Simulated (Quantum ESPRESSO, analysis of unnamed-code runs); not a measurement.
## Vibrations at Mg_K in KCl (Fm-3m) from displaced atoms (Quantum ESPRESSO)

Aim: the highest vibrational modes at Mg_K in KCl (Fm-3m), charge +1, from forces under small displacements. Model: a cell of 64 host atoms with 1 K taken out and 1 Mg put in.

Program: Quantum ESPRESSO 7.5. Level of theory: Quantum ESPRESSO plane-wave DFT, PBE, GBRV 1.5 PBE potentials; relaxation and finite-displacement force constants of a defect supercell. Results are calculated unless marked as measured.

## 1. Starting point

The cell holds 64 atoms: 31 K, 32 Cl and 1 Mg. Cell: a = 12.704 Å, b = 12.704 Å, c = 12.704 Å, α = 90.0°, β = 90.0°, γ = 90.0°. It derives from KCl. Nearest the centre at fractional (0.500, 0.500, 0.500): Mg57 at 0.04 Å, Cl63 at 3.16 Å, Cl62 at 3.16 Å, Cl46 at 3.17 Å, Cl31 at 3.18 Å, Cl53 at 3.18 Å, Cl61 at 3.21 Å, K59 at 4.46 Å. The cell carries charge +1.

The host's cell was relaxed beforehand at this level; the supercell's shortest repeat is 12.7 Å, and it is sampled at the zone centre.

## 2. Relaxation

Harmonic modes want a structure without forces; the start is slightly displaced and has no symmetry.

Contents of pw.in:

```
&CONTROL
  calculation = 'relax'
  prefix = 'pwscf'
  outdir = './tmp'
  pseudo_dir = './pseudo'
  tprnfor = .true.
  disk_io = 'low'
  nstep = 90
  forc_conv_thr = 0.00047
  etot_conv_thr = 0.0001
/
&SYSTEM
  ibrav = 0
  nat = 64
  ntyp = 3
  ecutwfc = 45
  ecutrho = 360
  nbnd = 264
  occupations = 'smearing'
  smearing = 'fd'
  degauss = 0.00073499
  tot_charge = 1
  nosym = .true.
/
&ELECTRONS
  conv_thr = 6d-08
  electron_maxstep = 100
  mixing_beta = 0.5
/
&IONS
  ion_dynamics = 'bfgs'
/
ATOMIC_SPECIES
K     39.0983 k_pbe_v1.4.uspp.F.UPF
Cl    35.4500 cl_pbe_v1.4.uspp.F.UPF
Mg    24.3050 mg_pbe_v1.4.uspp.F.UPF
CELL_PARAMETERS angstrom
  12.7039131194    0.0000000000    0.0000000000
   0.0000000000   12.7039131194    0.0000000000
   0.0000000000    0.0000000000   12.7039131194
ATOMIC_POSITIONS crystal
K     -0.0009468714   -0.0015637217   -0.0002932501
K      0.0004964359    0.2513413739    0.2501295346
K      0.2493474680   -0.0009266204    0.2508840730
K      0.2519302514    0.2503220686   -0.0014562387
Cl    -0.0011314607    0.0018892042    0.2502395511
Cl    -0.0020451984    0.2499011767   -0.0013734658
Cl     0.2492569753   -0.0005762073   -0.0008422366
Cl     0.2506533953    0.2499255120    0.2493040358
K      0.0004836752    0.0009798422    0.4980600190
K     -0.0003031312    0.2488419938    0.7497955490
K      0.2484775336    0.0000244299    0.7499552668
K      0.2496406567    0.2487626728    0.4995322028
Cl    -0.0012885741   -0.0016001472    0.7502654132
Cl    -0.0013098522    0.2513818137    0.5008461027
Cl     0.2476411008    0.0003213130    0.4986991607
Cl     0.2500390319    0.2500515180    0.7476521843
K     -0.0002756110    0.4996979788    0.0011358711
K     -0.0013949798    0.7508714345    0.2487024005
K      0.2496088321    0.4990076209    0.2517105729
K      0.2506709111    0.7528712403    0.0007579354
Cl     0.0009977155    0.5009926267    0.2492837504
Cl    -0.0000826853    0.7515944562   -0.0004682228
Cl     0.2502229229    0.4999749406    0.0007193254
Cl     0.2495691382    0.7498201004    0.2502861891
K      0.0001216434    0.4989786933    0.5010576856
K     -0.0015331668    0.7485817966    0.7484857125
K      0.2511417414    0.4995742158    0.7488534599
K      0.2486586557    0.7504972458    0.4987545090
Cl    -0.0015019918    0.5007249653    0.7485870010
Cl    -0.0003807152    0.7499920164    0.4994741754
Cl     0.2499361292    0.5015807415    0.4993896831
Cl     0.2485130875    0.7478312835    0.7497582248
K      0.4995840766    0.0003130031   -0.0005481515
K      0.4994348531    0.2491483147    0.2493862996
K      0.7501891858   -0.0004490971    0.2501185956
K      0.7522448050    0.2505657133   -0.0018609500
Cl     0.5020468452    0.0004106731    0.2488884370
Cl     0.5010709877    0.2500208467   -0.0007264122
Cl     0.7492519916   -0.0011729832    0.0000568159
Cl     0.7512619931    0.2496161985    0.2504968833
K      0.5022146476   -0.0014341140    0.5003040665
K      0.4996381781    0.2487492955    0.7487887427
K      0.7499819522    0.0005122793    0.7493723314
K      0.7500642210    0.2508527396    0.5003501613
Cl     0.5010256724    0.0005447876    0.7505762071
Cl     0.5021567773    0.2507358031    0.5001528716
Cl     0.7508382580   -0.0010852448    0.4996012589
Cl     0.7509365864    0.2507447942    0.7518282103
K      0.5000123659    0.4982733732    0.0022991895
K      0.5012904207    0.7487499079    0.2516244880
K      0.7500382592    0.4978582244    0.2495036719
K      0.7493991176    0.7518783758   -0.0009352260
Cl     0.4997005442    0.4996732178    0.2495525322
Cl     0.4989207175    0.7502586844    0.0012714248
Cl     0.7507367545    0.4989048660   -0.0013576318
Cl     0.7501404767    0.7491657136    0.2492559391
Mg     0.4980167199    0.5023030206    0.5010822876
K      0.4988500701    0.7510723589    0.7515851263
K      0.7471785622    0.4993518397    0.7495419051
K      0.7507654190    0.7498565811    0.4997279208
Cl     0.4999310787    0.5021882931    0.7525503722
Cl     0.4993803172    0.7489063480    0.5031792013
Cl     0.7488431777    0.4993229621    0.5000431932
Cl     0.7505705875    0.7512150219    0.7504616419
K_POINTS gamma
```

Started as:

```sh
$ OMP_NUM_THREADS=1 mpirun -n 4 pw.x -in pw.in > pw.out
```

What it wrote:

```text
[shortened: banners, details of potentials and solvers, and blank lines are left out]
     gamma-point specific algorithms are used
     one sub-group per band group will be used
     scalapack distributed-memory algorithm (size of sub-group:  2*  2 procs)
     bravais-lattice index     =            0
     lattice parameter (alat)  =      24.0069  a.u.
     unit-cell volume          =   13835.9552 (a.u.)^3
     number of atoms/cell      =           64
     number of atomic types    =            3
     number of electrons       =       512.00
     number of Kohn-Sham states=          264
     kinetic-energy cutoff     =      45.0000  Ry
     charge density cutoff     =     360.0000  Ry
     scf convergence threshold =      6.0E-08
     mixing beta               =       0.5000
     number of iterations used =            8  plain     mixing
     energy convergence thresh.=      1.0E-04
     force convergence thresh. =      4.7E-04
     Exchange-correlation=  SLA  PW   PBX  PBC
                           (   1   4   3   4   0   0   0)
     nstep                     =           90
     crystal axes: (cart. coord. in units of alat)
               a(1) = (   1.000000   0.000000   0.000000 )
               a(2) = (   0.000000   1.000000   0.000000 )
               a(3) = (   0.000000   0.000000   1.000000 )
     PseudoPot. # 1 for K  read from file:
     k_pbe_v1.4.uspp.F.UPF
     Pseudo is Ultrasoft + core correction, Zval =  9.0
[...]
PseudoPot. # 2 for Cl read from file:
     cl_pbe_v1.4.uspp.F.UPF
     Pseudo is Ultrasoft + core correction, Zval =  7.0
[...]
PseudoPot. # 3 for Mg read from file:
     mg_pbe_v1.4.uspp.F.UPF
     Pseudo is Ultrasoft, Zval = 10.0
[...]
atomic species   valence    mass     pseudopotential
     K                 9.00    39.09830     K ( 1.00)
     Cl                7.00    35.45000     Cl( 1.00)
     Mg               10.00    24.30500     Mg( 1.00)
     No symmetry found
     site n.     atom                  positions (alat units)
         1        K      tau(   1) = (  -0.0009469  -0.0015637  -0.0002933  )
         2        K      tau(   2) = (   0.0004964   0.2513414   0.2501295  )
         3        K      tau(   3) = (   0.2493475  -0.0009266   0.2508841  )
         4        K      tau(   4) = (   0.2519303   0.2503221  -0.0014562  )
[...]
number of k points=     1  Fermi-Dirac smearing, width (Ry)=  0.0007
                       cart. coord. in units 2pi/alat
        k(    1) = (   0.0000000   0.0000000   0.0000000), wk =   2.0000000
     Dense  grid:   798063 G-vectors     FFT dimensions: ( 150, 150, 150)
     Smooth grid:   282174 G-vectors     FFT dimensions: ( 108, 108, 108)
     starting charge     497.0935, renormalised to     512.0000
     Self-consistent Calculation
     iteration #  1     ecut=    45.00 Ry     beta= 0.50
     total energy              =   -2965.54434404 Ry
     estimated scf accuracy    <       3.65127931 Ry
     iteration #  2     ecut=    45.00 Ry     beta= 0.50
     total energy              =   -2966.50052295 Ry
     estimated scf accuracy    <       0.32194627 Ry
     iteration #  3     ecut=    45.00 Ry     beta= 0.50
     total energy              =   -2966.60707094 Ry
     estimated scf accuracy    <       0.06919021 Ry
[...]
c_bands:  1 eigenvalues not converged
[...]
c_bands:  3 eigenvalues not converged
[...]
c_bands:  1 eigenvalues not converged
[...]
[... 165 further cycles ...]
[...]
estimated scf accuracy    <       0.00000017 Ry
     iteration #  3     ecut=    45.00 Ry     beta= 0.50
     total energy              =   -2966.80195093 Ry
     estimated scf accuracy    <       0.00000004 Ry
     iteration #  4     ecut=    45.00 Ry     beta= 0.50
     total energy              =   -2966.80195097 Ry
     estimated scf accuracy    <          7.2E-09 Ry
     iteration #  5     ecut=    45.00 Ry     beta= 0.50
     End of self-consistent calculation
          k = 0.0000 0.0000 0.0000 ( 35208 PWs)   bands (ev):
   -73.0569 -39.8160 -39.8153 -39.8150 -26.9574 -26.9570 -26.9554 -26.6072
   -26.6054 -26.6049 -26.6044 -26.6037 -26.6034 -26.6029 -26.6024 -26.6019
   -26.6016 -26.6010 -26.6003 -26.5991 -26.5986 -26.5964 -26.4841 -26.4717
   -26.4709 -26.4706 -26.4704 -26.4693 -26.4688 -26.4687 -26.4680 -26.4677
[...]
the Fermi energy is     2.3494 ev
!    total energy              =   -2966.80195098 Ry
     estimated scf accuracy    <          5.2E-10 Ry
     smearing contrib. (-TS)   =       0.00000000 Ry
     internal energy E=F+TS    =   -2966.80195098 Ry
     The total energy is F=E-TS. E is the sum of the following terms:
     one-electron contribution =   -1125.25544980 Ry
     hartree contribution      =     707.71215045 Ry
     xc contribution           =    -602.11812055 Ry
     ewald contribution        =   -1947.14053107 Ry
     convergence has been achieved in   5 iterations
     Forces acting on atoms (cartesian axes, Ry/au):
     atom    1 type  1   force =     0.00004816    0.00000121    0.00001380
     atom    2 type  1   force =    -0.00005258    0.00005140    0.00015156
     atom    3 type  1   force =     0.00013114    0.00005288    0.00017366
     atom    4 type  1   force =     0.00007304    0.00012403    0.00010250
[...]
Total force =     0.001406     Total SCF correction =     0.000065
     Energy error            =      1.0E-05 Ry
     Gradient error          =      5.1E-04 Ry/Bohr
     number of scf cycles    =  23
     number of bfgs steps    =  22
     energy             old  =   -2966.8019408932 Ry
     energy             new  =   -2966.8019509763 Ry
     CASE: energy            _new < energy            _old
     new trust radius        =       0.0060469454 bohr
     new conv_thr            =       0.0000000006 Ry
ATOMIC_POSITIONS (crystal)
K               -0.0002018406        0.0000795318       -0.0003967712
K                0.0002759327        0.2492374083        0.2486577567
K                0.2490340293       -0.0000536374        0.2486669874
K                0.2492397565        0.2490331790       -0.0005060556
[...]
Self-consistent Calculation
     iteration #  1     ecut=    45.00 Ry     beta= 0.50
     total energy              =   -2966.80195891 Ry
     estimated scf accuracy    <       0.00000527 Ry
     iteration #  2     ecut=    45.00 Ry     beta= 0.50
     total energy              =   -2966.80196100 Ry
     estimated scf accuracy    <       0.00000030 Ry
     iteration #  3     ecut=    45.00 Ry     beta= 0.50
     total energy              =   -2966.80196143 Ry
     estimated scf accuracy    <       0.00000013 Ry
     iteration #  4     ecut=    45.00 Ry     beta= 0.50
     total energy              =   -2966.80196151 Ry
     estimated scf accuracy    <       0.00000002 Ry
     iteration #  5     ecut=    45.00 Ry     beta= 0.50
     total energy              =   -2966.80196152 Ry
     estimated scf accuracy    <          9.5E-09 Ry
     iteration #  6     ecut=    45.00 Ry     beta= 0.50
     End of self-consistent calculation
          k = 0.0000 0.0000 0.0000 ( 35208 PWs)   bands (ev):
   -73.0557 -39.8147 -39.8142 -39.8140 -26.9573 -26.9568 -26.9557 -26.6062
   -26.6044 -26.6043 -26.6040 -26.6034 -26.6032 -26.6027 -26.6020 -26.6017
   -26.6014 -26.6005 -26.5998 -26.5994 -26.5990 -26.5983 -26.4828 -26.4721
   -26.4711 -26.4709 -26.4707 -26.4696 -26.4692 -26.4690 -26.4683 -26.4680
[...]
the Fermi energy is     2.3493 ev
!    total energy              =   -2966.80196153 Ry
     estimated scf accuracy    <          4.8E-10 Ry
     smearing contrib. (-TS)   =       0.00000000 Ry
     internal energy E=F+TS    =   -2966.80196153 Ry
     The total energy is F=E-TS. E is the sum of the following terms:
     one-electron contribution =   -1125.32293411 Ry
     hartree contribution      =     707.74624483 Ry
     xc contribution           =    -602.11833642 Ry
     ewald contribution        =   -1947.10693583 Ry
     convergence has been achieved in   6 iterations
     Forces acting on atoms (cartesian axes, Ry/au):
     atom    1 type  1   force =     0.00003841   -0.00001683    0.00001959
     atom    2 type  1   force =    -0.00003712    0.00002463    0.00010061
     atom    3 type  1   force =     0.00008249    0.00000214    0.00012485
     atom    4 type  1   force =     0.00002806    0.00008058    0.00007488
[...]
Total force =     0.001101     Total SCF correction =     0.000073
     Energy error            =      1.1E-05 Ry
     Gradient error          =      3.2E-04 Ry/Bohr
     bfgs converged in  24 scf cycles and  23 bfgs steps
     (criteria: energy <  1.0E-04 Ry, force <  4.7E-04 Ry/Bohr)
     End of BFGS Geometry Optimization
     Final energy             =   -2966.8019615282 Ry
Begin final coordinates
ATOMIC_POSITIONS (crystal)
K               -0.0002018406        0.0000795318       -0.0003967712
K                0.0002759327        0.2492374083        0.2486577567
K                0.2490340293       -0.0000536374        0.2486669874
K                0.2492397565        0.2490331790       -0.0005060556
[...]
End final coordinates
   JOB DONE.
```

Wall time 71 min (4 MPI ranks of Arm Neoverse V1, shared host); peak memory 4.7 GiB; 4.7 h of CPU time.

Relaxation path (22 of 24):

```
step  energy less that of the first step (eV)
   0                                   0.0000
   1                                  -0.1726
   2                                  -0.3546
   3                                  -0.6121
   4                                  -0.9660
   5                                  -1.4263
   7                                  -2.2104
   8                                  -2.2332
   9                                  -2.2528
  10                                  -2.2748
  11                                  -2.3052
  12                                  -2.3406
  13                                  -2.3668
  14                                  -2.3685
  15                                  -2.3691
  16                                  -2.3700
  18                                  -2.3728
  19                                  -2.3730
  20                                  -2.3731
  21                                  -2.3733
  22                                  -2.3734
  23                                  -2.3735
```

The atoms that moved most (Å):

```
atom      dx      dy      dz  length
Cl61  -0.004  -0.028  -0.586   0.587
Cl53   0.003   0.003   0.564   0.564
Cl31   0.561  -0.020   0.009   0.561
Cl46  -0.028   0.551  -0.001   0.551
Cl63  -0.550   0.008   0.001   0.550
Cl62   0.004  -0.547  -0.035   0.548
Cl15   0.093  -0.004   0.012   0.094
Cl37  -0.026  -0.007   0.079   0.083
```

First to last step the energy falls by 2.374 eV; the largest move, 0.59 Å, is that of Cl61.

## 3. Displaced atoms

Forces at +u and −u give one row of force constants by a central difference; the threshold is tighter, since small differences of forces are read.

7 atoms, those nearest to the centre (Cl31, Cl46, Cl53, Mg57, Cl61, Cl62 and Cl63) are moved by ±0.015 Å along x, y and z, one at a time: 42 runs. The first:

Contents of pw.in:

```
&CONTROL
  calculation = 'scf'
  prefix = 'pwscf'
  outdir = './tmp'
  pseudo_dir = './pseudo'
  tprnfor = .true.
  disk_io = 'low'
/
&SYSTEM
  ibrav = 0
  nat = 64
  ntyp = 3
  ecutwfc = 45
  ecutrho = 360
  nbnd = 264
  occupations = 'smearing'
  smearing = 'fd'
  degauss = 0.00073499
  tot_charge = 1
  nosym = .true.
/
&ELECTRONS
  conv_thr = 1d-09
  electron_maxstep = 100
  mixing_beta = 0.5
  startingpot = 'file'
  startingwfc = 'file'
/
ATOMIC_SPECIES
K     39.0983 k_pbe_v1.4.uspp.F.UPF
Cl    35.4500 cl_pbe_v1.4.uspp.F.UPF
Mg    24.3050 mg_pbe_v1.4.uspp.F.UPF
CELL_PARAMETERS angstrom
  12.7039131194    0.0000000000    0.0000000000
   0.0000000000   12.7039131194    0.0000000000
   0.0000000000    0.0000000000   12.7039131194
ATOMIC_POSITIONS crystal
K     -0.0002018406    0.0000795318   -0.0003967712
K      0.0002759327    0.2492374083    0.2486577567
[... 28 atom lines left out ...]
Cl     0.2952649689    0.4999974953    0.5000805431
[... 14 atom lines left out ...]
Cl     0.4999759890    0.2940727868    0.5000366061
[... 6 atom lines left out ...]
Cl     0.4999374679    0.4998934824    0.2939828385
[... 3 atom lines left out ...]
Mg     0.4997573146    0.5000129535    0.5003112758
[... 4 atom lines left out ...]
Cl     0.4997056986    0.7058544933    0.5004621886
Cl     0.7055819251    0.4999902007    0.5001118924
Cl     0.7484002092    0.7489918733    0.7488938608
K_POINTS gamma
```

What it wrote:

```text
[shortened: banners, details of potentials and solvers, and blank lines are left out]
[banner, memory and clock lines left out]
     gamma-point specific algorithms are used
     one sub-group per band group will be used
     bravais-lattice index     =            0
     lattice parameter (alat)  =      24.0069  a.u.
     unit-cell volume          =   13835.9552 (a.u.)^3
     number of atoms/cell      =           64
     number of atomic types    =            3
     number of electrons       =       512.00
     number of Kohn-Sham states=          264
     kinetic-energy cutoff     =      45.0000  Ry
     charge density cutoff     =     360.0000  Ry
     scf convergence threshold =      1.0E-09
     mixing beta               =       0.5000
     number of iterations used =            8  plain     mixing
     Exchange-correlation=  SLA  PW   PBX  PBC
                           (   1   4   3   4   0   0   0)
     crystal axes: (cart. coord. in units of alat)
[...]
The initial density is read from file :
     ./tmp/pwscf.save/charge-density
     Self-consistent Calculation
     iteration #  1     ecut=    45.00 Ry     beta= 0.50
     total energy              =   -2966.79932721 Ry
     estimated scf accuracy    <       0.01315679 Ry
     iteration #  2     ecut=    45.00 Ry     beta= 0.50
[...]
total energy              =   -2966.80194485 Ry
     estimated scf accuracy    <          5.5E-09 Ry
     iteration #  8     ecut=    45.00 Ry     beta= 0.50
[...]
k = 0.0000 0.0000 0.0000 ( 35208 PWs)   bands (ev):
   -73.0379 -39.7973 -39.7967 -39.7958 -26.9651 -26.9551 -26.9540 -26.6074
[...]
the Fermi energy is     2.3503 ev
!    total energy              =   -2966.80194485 Ry
     estimated scf accuracy    <          9.2E-10 Ry
[...]
convergence has been achieved in   8 iterations
     Forces acting on atoms (cartesian axes, Ry/au):
     atom    1 type  1   force =     0.00004079   -0.00001349    0.00001874
[...]
Total force =     0.001790     Total SCF correction =     0.000054
```

Run time: 2.5 min. Hardware: 4 MPI ranks; peak memory 4.8 GiB; 10 min of CPU time.

Force on Mg57 when it is itself moved (eV/Å):

```
move       Fx       Fy       Fz
  −x   0.0523  -0.0004  -0.0020
  +x  -0.0514  -0.0004  -0.0020
  −y   0.0008   0.0503  -0.0020
  +y   0.0009  -0.0517  -0.0020
  −z   0.0009  -0.0004   0.0482
  +z   0.0009  -0.0004  -0.0521
```

The 42 runs took 2 h together.

## 4. The modes

The force constants among the moved atoms are symmetrised, corrected on the diagonal by the sum over all atoms, weighted by the masses and diagonalised.

Frequencies (cm⁻¹): 77, 77, 77, 97, 98, 100, 100, 101, 120, 120, 121, 144, 144, 145, 146, 147, 148, 178, 205, 207, 209.

The highest, neighbours within 1.3 cm⁻¹ together:

```
mode (cm⁻¹)  modes   mostly on  share
        209      1        Mg57   0.87
        207      1        Mg57   0.87
        205      1        Mg57   0.86
        178      1  6 Cl atoms   1.00
        147      3  6 Cl atoms   0.99
        144      3  6 Cl atoms   1.00
```

## 5. Summary of results

| Quantity | Value |
| --- | --- |
| atoms displaced | 7 |
| highest modes | 209, 207, 205, 178 cm⁻¹ |
| highest mode lies on | Mg57, share 0.87 |

The highest mode lies at 209 cm⁻¹, with a share of 0.87 on Mg57. In the relaxed cell the nearest neighbours of Mg57 are Cl31 at 2.61 Å, Cl63 at 2.61 Å and Cl62 at 2.61 Å. The host's spectrum isn't part of this session; modes inside it are discrete here only because the other atoms are held. The runs told in this session's steps took 3.2 h of wall time together, on 4 MPI ranks. Limits: harmonic modes at zero temperature, one cell at the zone centre, and PBE's own bond lengths, which move frequencies by a few per cent; hydrogen in a bridge or a short hydrogen bond is strongly anharmonic, and modes on the outer displaced atoms depend on the cut.

[Logs are printed without paths, hosts, clocks, repeated set-up lines and the standing remarks that a program may print on its own settings, such as how far it seeks lower states.]

[Hosts, paths, dates, database ids (printed as entryN), source tags and the programs' standing remarks are cut or masked in the printed files.]
